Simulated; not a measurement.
# SnSeS monolayer, Janus: phonon inputs changed, part 2 of 2

Which inputs matter for the phonons of SnSeS monolayer, Janus, and which break the run?

DFT PBEsol, scalar-relativistic, plane waves, PAW; PAW set soft_1.

So far, highest frequency on the path or at a solved wavevector (cm⁻¹): step 3 (response at finite wavevector) 325.

### Step 4. Test: Anderson mixing at beta 1.5

The change under test: Anderson mixing at beta 1.5. Strong mixing can keep the SCF from settling. Against the base run the input also has no typed dielectric and Born tensors, no q mesh and a cap on SCF iterations.

This step: DFT PBEsol, scalar-relativistic, plane waves, PAW.

input.yaml

```yaml
crystal:
  lattice:
    - [3.7243136436, 0.0, 0.0]
    - [-1.8621568218, 3.225350227, 0.0]
    - [0.0, 0.0, 30.0]
  atoms:
    - { symbol: Sn, position: [0.0, 0.0, 0.3339270161] }
    - { symbol: S, position: [0.3333333333, 0.6666666667, 0.3823748617] }
    - { symbol: Se, position: [0.6666666667, 0.3333333333, 0.280364789] }
  periodic: [true, true, false]
kpoints:
  mp_grid: { grid: [12, 12, 1] }
hamiltonian:
  xc: pbesol
  pseudopotentials: { kind: paw, paw: { folder: soft_1 }, xc_functional: pbe }
scf:
  occupations: { method: fixed }
  max_iter: 100
  mixing: { algorithm: anderson, beta: 1.5, ndim: 1, preconditioner: none }
output:
  eigenvalues: true
phonons:
  method: dfpt
```

Run with:

```bash
$ dft run input.yaml --threads 8 --pin off --max-ram 16384MiB --backend cpu --events-out ev --progress --plain --runs-dir out
```

Numbers of over 12 decimals in the logs are rounded to 6 here.

What it wrote:

```text
Error: invalid value for `scf.mixing.beta`: must be finite and in (0, 1]; got 1.5
```

Run time: 0.02 s. Hardware: 8 threads of Arm Neoverse V2, shared host; peak memory 0.033 GiB.

The program refused the input before any cycle.

The program's message: “Error: invalid value for `scf.mixing.beta`: must be finite and in (0, 1]; got 1.5”

The fault put into the input: mixing far too strong.

### Step 5. Test: symmetry off

The change under test: symmetry off. The result should not change, only the cost. Against the base run the input also has no typed dielectric and Born tensors and no q mesh.

This step: DFT PBEsol, scalar-relativistic, plane waves, PAW; PAW set soft_1.

Edit input.yaml of step 4 so:

```diff
@@ -9,2 +9,3 @@
     - { symbol: Se, position: [0.6666666667, 0.3333333333, 0.280364789] }
+  symmetry: { detect: false }
   periodic: [true, true, false]
@@ -17,4 +18,2 @@
   occupations: { method: fixed }
-  max_iter: 100
-  mixing: { algorithm: anderson, beta: 1.5, ndim: 1, preconditioner: none }
 output:
```

What it wrote:

```text
[...]
Crystal: 3 atoms, lattice volume = 360.366 Å³
Basis set: ecut = 420 eV, 7085 PW (Γ), exchange–correlation on 50×50×432 points (8 copies of the dense FFT grid, shifted against one another)
Bands: 22, of which v1, the nominal top of the filled ones, is band 18 counted from 1 (17 counted from 0)
Symmetry: 1 space group operations
k-points: 74 of 144 (time reversal used)
[...]
SCF iter   1: F=—  HF=-12260.410035 eV  |F-HF|=—  |Δ(HF+E_count)|=         —  Δρ=1.52e-2  dr2=1.26e0  ethr=3.10e-3  ⟨swp⟩=7.6  Hψ=8708  notcnv=0  defer=140
[...]
SCF iter  14: F=-12260.023625 eV  HF=-12260.023625 eV  |F-HF|=4.73e-11  |Δ(HF+E_count)|=  1.27e-11  Δρ=2.35e-8  dr2=5.75e-12  ethr=1.00e-12  ⟨swp⟩=8.4  Hψ=8287  notcnv=0
SCF 1 converged in 14 iterations: F = -12260.023625 eV  dr2 = 5.75e-12
[...]
SCF converged after 14 iterations
Free energy (F): -12260.023625 eV
[...]
Internal energy: -12260.023625 eV  (E = F + TS)
E sigma→0 (E₀):  -12260.023625 eV
Fermi energy:    -6.163822 eV
[...]
--- Band table (eV; the first three rows and the last of 74) ---
  k-point 0: bands = [... 14 lower, -7.1041, -7.1041, -6.1638, -6.1638, -4.3929, -2.9249, -1.3594, -1.3594]
  k-point 1: bands = [... 14 lower, -7.3729, -7.2657, -6.6346, -6.1744, -4.0412, -2.4743, -1.5195, -1.1848]
  k-point 2: bands = [... 14 lower, -7.6351, -7.5054, -7.2485, -6.2403, -3.7791, -2.1386, -1.0599, -0.7747]
  k-point 73: bands = [... 14 lower, -8.6945, -8.6093, -7.0153, -6.6179, -5.2546, -2.0089, -0.6128, -0.4348]
[...]
k mesh reduced under 1 symmetry operation, with k and −k counted as one. Each operation leaves every solved perturbation unchanged. A smaller set is not used because the run's symmetry group and k mesh have no further operation
  ASR residual: 2.930e-5 → 0.000e0 eV/Å²; symmetrization residual: 1.715e-5 eV/Å²
  ASR residual per site (eV/Å²): 2.93e-5 2.64e-5 1.42e-5
  Γ frequencies (cm⁻¹): 0.00 0.00 0.00 133.71 133.71 187.66 187.66 221.75 324.96
  non-analytic LO–TO correction: not included (Born effective charges unavailable; polar crystals: no LO–TO splitting at Γ)
```

The job ended after 2 min (8 threads; peak memory 2.3 GiB).

This step gave:

```yaml
sum_rule_residual_before_enforcement: 2.93e-5 eV/Å²
```

Without the LO-TO term. Patterns of degenerate modes are one choice out of their space. The modes at Γ (shares of kinetic energy by element, %):

| mode | frequency (cm⁻¹) | symmetry | Sn % | S % | Se % |
| --- | --- | --- | --- | --- | --- |
| 1 | 0.0 | acoustic | 52 | 14 | 34 |
| 2 | 0.0 | acoustic | 52 | 14 | 34 |
| 3 | 0.0 | acoustic | 52 | 14 | 34 |
| 4 | 133.7 | E | 22 | 13 | 65 |
| 5 | 133.7 | E | 22 | 13 | 65 |
| 6 | 187.7 | E | 27 | 73 | 1 |
| 7 | 187.7 | E | 27 | 73 | 1 |
| 8 | 221.8 | A1 | 18 | 18 | 63 |
| 9 | 325.0 | A1 | 30 | 68 | 2 |

With symmetry off the modes at Γ move by less than 0.1 cm⁻¹.

### Step 6. Test: a typed displacement of 0.03 Å

The change under test: a typed displacement of 0.03 Å. A short step drowns in force noise and a long one picks up anharmonic terms. Against the base run the input also has finite displacements, to which this key belongs, in place of linear response, in a 2×2×1 supercell and no typed dielectric and Born tensors.

input.yaml, the sections that differ from step 5:

```yaml
crystal:
  lattice:
    - [3.7243136436, 0.0, 0.0]
    - [-1.8621568218, 3.225350227, 0.0]
    - [0.0, 0.0, 30.0]
  atoms:
    - { symbol: Sn, position: [0.0, 0.0, 0.3339270161] }
    - { symbol: S, position: [0.3333333333, 0.6666666667, 0.3823748617] }
    - { symbol: Se, position: [0.6666666667, 0.3333333333, 0.280364789] }
  periodic: [true, true, false]
phonons:
  method: fd
  supercell: [2, 2, 1]
  temperatures: { t_max: 1000, t_step: 50 }
  qpath:
    path:
      - [0.0, 0.0, 0.0]
      - [0.5, 0.0, 0.0]
      - [0.33333333, 0.33333333, 0.0]
      - [0.0, 0.0, 0.0]
    npoints: 10
  amplitude: 0.03
# kpoints, hamiltonian, scf, output: as in step 5
```

What it wrote:

```text
[...]
Crystal: 12 atoms, lattice volume = 1441.466 Å³
Basis set: ecut = 420 eV, 28193 PW (Γ), exchange–correlation on 100×100×432 points (8 copies of the dense FFT grid, shifted against one another)
Bands: 87, of which v1, the nominal top of the filled ones, is band 72 counted from 1 (71 counted from 0)
Symmetry: 24 space group operations
k-points: 7 of 36 (time reversal used)
[...]
SCF iter   1: F=—  HF=-49040.094499 eV  |F-HF|=—  |Δ(HF+E_count)|=         —  Δρ=1.20e-7  dr2=7.87e-10  ethr=6.94e-12  ⟨swp⟩=3.0  Hψ=1028  notcnv=0
[...]
SCF iter   3: F=-49040.094499 eV  HF=-49040.094499 eV  |F-HF|=2.18e-10  |Δ(HF+E_count)|=  1.75e-10  Δρ=4.02e-8  dr2=7.28e-11  ethr=1.00e-12  ⟨swp⟩=4.6  Hψ=2315  notcnv=0
SCF 1 converged in 3 iterations: F = -49040.094499 eV  dr2 = 7.28e-11
[...]
Symmetry: 2 space group operations
k-points: 13 of 36 (time reversal used)
iter 1 solved again at ethr=2.10e-6 eV; its pass at ethr=3.10e-3 eV (dr2=3.02e-3 eV) is discarded
[...]
SCF iter  11: F=-49040.089936 eV  HF=-49040.089936 eV  |F-HF|=4.15e-10  |Δ(HF+E_count)|=  9.46e-11  Δρ=2.24e-8  dr2=1.02e-11  ethr=1.00e-12  ⟨swp⟩=7.3  Hψ=4804  notcnv=0
SCF 2 converged in 11 iterations: F = -49040.089936 eV  dr2 = 1.02e-11
[...]
SCF iter   7: F=-49040.089937 eV  HF=-49040.089937 eV  |F-HF|=4.37e-11  |Δ(HF+E_count)|=  4.73e-10  Δρ=8.61e-8  dr2=8.53e-11  ethr=1.00e-12  ⟨swp⟩=7.2  Hψ=6450  notcnv=0
SCF 3 converged in 7 iterations: F = -49040.089937 eV  dr2 = 8.53e-11
[...]
SCF iter  11: F=-49040.091802 eV  HF=-49040.091802 eV  |F-HF|=7.28e-12  |Δ(HF+E_count)|=  2.33e-10  Δρ=3.79e-8  dr2=3.99e-11  ethr=1.00e-12  ⟨swp⟩=7.2  Hψ=5034  notcnv=0
SCF 4 converged in 11 iterations: F = -49040.091802 eV  dr2 = 3.99e-11
[...]
SCF iter   8: F=-49040.091615 eV  HF=-49040.091615 eV  |F-HF|=8.73e-11  |Δ(HF+E_count)|=  4.66e-10  Δρ=5.23e-8  dr2=3.68e-11  ethr=1.00e-12  ⟨swp⟩=7.1  Hψ=4906  notcnv=0
SCF 5 converged in 8 iterations: F = -49040.091615 eV  dr2 = 3.68e-11
[...]
SCF iter  10: F=-49040.091537 eV  HF=-49040.091537 eV  |F-HF|=1.11e-9  |Δ(HF+E_count)|=   1.20e-9  Δρ=5.08e-8  dr2=3.99e-11  ethr=1.00e-12  ⟨swp⟩=5.8  Hψ=5773  notcnv=0
SCF 6 converged in 10 iterations: F = -49040.091537 eV  dr2 = 3.99e-11
[...]
SCF iter   8: F=-49040.091731 eV  HF=-49040.091731 eV  |F-HF|=1.46e-11  |Δ(HF+E_count)|=  6.77e-10  Δρ=3.30e-8  dr2=5.80e-11  ethr=1.00e-12  ⟨swp⟩=7.7  Hψ=5309  notcnv=0
SCF 7 converged in 8 iterations: F = -49040.091731 eV  dr2 = 5.80e-11
SCF converged after 3 iterations
Free energy (F): -49040.094499 eV
[...]
Internal energy: -49040.094499 eV  (E = F + TS)
E sigma→0 (E₀):  -49040.094499 eV
Fermi energy:    -6.163826 eV
[...]
--- Forces (eV/Å), atoms counted from 1 ---
  atom   1  Sn    -0.00000000    -0.00000000    -0.00006917
  atom   2  S      0.00000000    -0.00000000     0.00006377
  atom   3  Se     0.00000000     0.00000000     0.00000491
  atom   4  Sn    -0.00000000    -0.00000000    -0.00006917
  atom   5  S      0.00000000    -0.00000000     0.00006377
  atom   6  Se     0.00000000     0.00000000     0.00000491
  atom   7  Sn     0.00000000    -0.00000000    -0.00006917
  atom   8  S     -0.00000000    -0.00000000     0.00006377
  atom   9  Se    -0.00000000     0.00000000     0.00000491
  atom  10  Sn    -0.00000000    -0.00000000    -0.00006917
  atom  11  S      0.00000000    -0.00000000     0.00006377
  atom  12  Se    -0.00000000     0.00000000     0.00000491
  max |Σ_I F_I| component: 1.95e-6 eV/Å
--- Band table (eV; the first three rows and the last of 7) ---
  k-point 0: bands = [... 68 lower, -6.6179, -6.6179, -6.1638, -6.1638, -5.2547, -5.2547, -5.2547, -4.3929, ... 11 higher]
  k-point 1: bands = [... 68 lower, -6.8172, -6.6346, -6.5839, -6.1744, -5.1156, -4.9226, -4.9226, -4.0412, ... 11 higher]
  k-point 2: bands = [... 68 lower, -6.8384, -6.8384, -6.4898, -6.2403, -4.7177, -4.3303, -4.3303, -3.7791, ... 11 higher]
  k-point 6: bands = [... 68 lower, -7.0781, -6.7637, -6.7637, -6.7637, -4.1399, -3.8147, -3.8147, -3.8147, ... 11 higher]
  ° read free of the cell's end (the report's vacuum.weakly_bound_levels)
--- Phonons: 6 displaced members + reference (amplitude 0.03 Å, Σ member SCF iterations 55) ---
  symmetry images taken by strict's conditions (phonons.symmetry_images: auto; settled by no image being taken that strict refuses)
  ASR residual: 1.772e-3 → 0.000e0 eV/Å²; symmetrization residual: 4.502e-4 eV/Å²
  largest component of a force at the reference: 6.9e-5 eV/Å
  ASR residual per site (eV/Å²): 1.77e-3 6.62e-4 1.15e-3
  Γ frequencies (cm⁻¹): 0.00 0.00 0.00 133.91 133.91 188.03 188.03 221.87 325.16
[...]
```

Run time: 2.2 min. Hardware: 8 threads; peak memory 4.8 GiB; 17 min of CPU time.

Numbers from this step:

```
atoms in the supercell                                  : 12
sum-rule residual before enforcement                    : 0.001772 eV/Å²
lowest frequency on the path                            : -20.14 cm⁻¹
highest frequency on the path or at a solved wavevector : 325.2 cm⁻¹
highest optical mode at the zone centre (no LO-TO term) : 325.2 cm⁻¹
lowest optical zone-centre mode                         : 133.9 cm⁻¹
```

Without the LO-TO term. Patterns of degenerate modes are one choice out of their space. Modes at Γ, with each element's share of the kinetic energy:

| mode | frequency (cm⁻¹) | symmetry | Sn % | S % | Se % |
| --- | --- | --- | --- | --- | --- |
| 1 | 0.0 | acoustic | 52 | 14 | 34 |
| 2 | 0.0 | acoustic | 52 | 14 | 34 |
| 3 | 0.0 | acoustic | 52 | 14 | 34 |
| 4 | 133.9 | E | 22 | 14 | 65 |
| 5 | 133.9 | E | 22 | 14 | 65 |
| 6 | 188.0 | E | 27 | 73 | 1 |
| 7 | 188.0 | E | 27 | 73 | 1 |
| 8 | 221.9 | A1 | 18 | 18 | 63 |
| 9 | 325.2 | A1 | 30 | 68 | 2 |

With finite displacements and a typed displacement of 0.03 Å in place of linear response, the modes at Γ move by up to 0.4 cm⁻¹.

### Step 7. Outcome

| Quantity | Value |
| --- | --- |
| highest optical mode at the zone centre (no LO-TO term), base | 325 cm⁻¹ |
| lowest optical zone-centre mode, base | 134 cm⁻¹ |
| highest optical mode at the zone centre (no LO-TO term), symmetry off | 325 cm⁻¹ |
| lowest optical zone-centre mode, symmetry off | 134 cm⁻¹ |
| highest optical mode at the zone centre (no LO-TO term), a typed displacement of 0.03 Å | 325 cm⁻¹ |
| lowest optical zone-centre mode, a typed displacement of 0.03 Å | 134 cm⁻¹ |

In words: With Anderson mixing at beta 1.5 the run was refused at the start: mixing far too strong. With symmetry off the modes at Γ move by less than 0.1 cm⁻¹. With finite displacements and a typed displacement of 0.03 Å in place of linear response, the modes at Γ move by up to 0.4 cm⁻¹. In a sheet or slab the interpolated bending branch near Γ is rough, since the rotational sum rule isn't imposed. Dielectric tensors refer to the cell with its vacuum. The program warns that the interpolation holds no quadrupole term, so branches close to Γ can be off in this crystal. Spin-orbit coupling is left out, which can matter for the heavy elements here. The PAW files were made for PBE and serve the other functionals too. The starting cell was built on a prototype and not taken from a measurement. These are harmonic frequencies at zero temperature: anharmonic shifts, linewidths and thermal expansion are left out.

[Logs are printed without paths, hosts, clocks, repeated set-up lines and the standing remarks that a program may print on its own settings, such as how far it seeks lower states.]

[Hosts, paths, dates, database ids (printed as entryN), source tags and the programs' standing remarks are cut or masked in the printed files.]
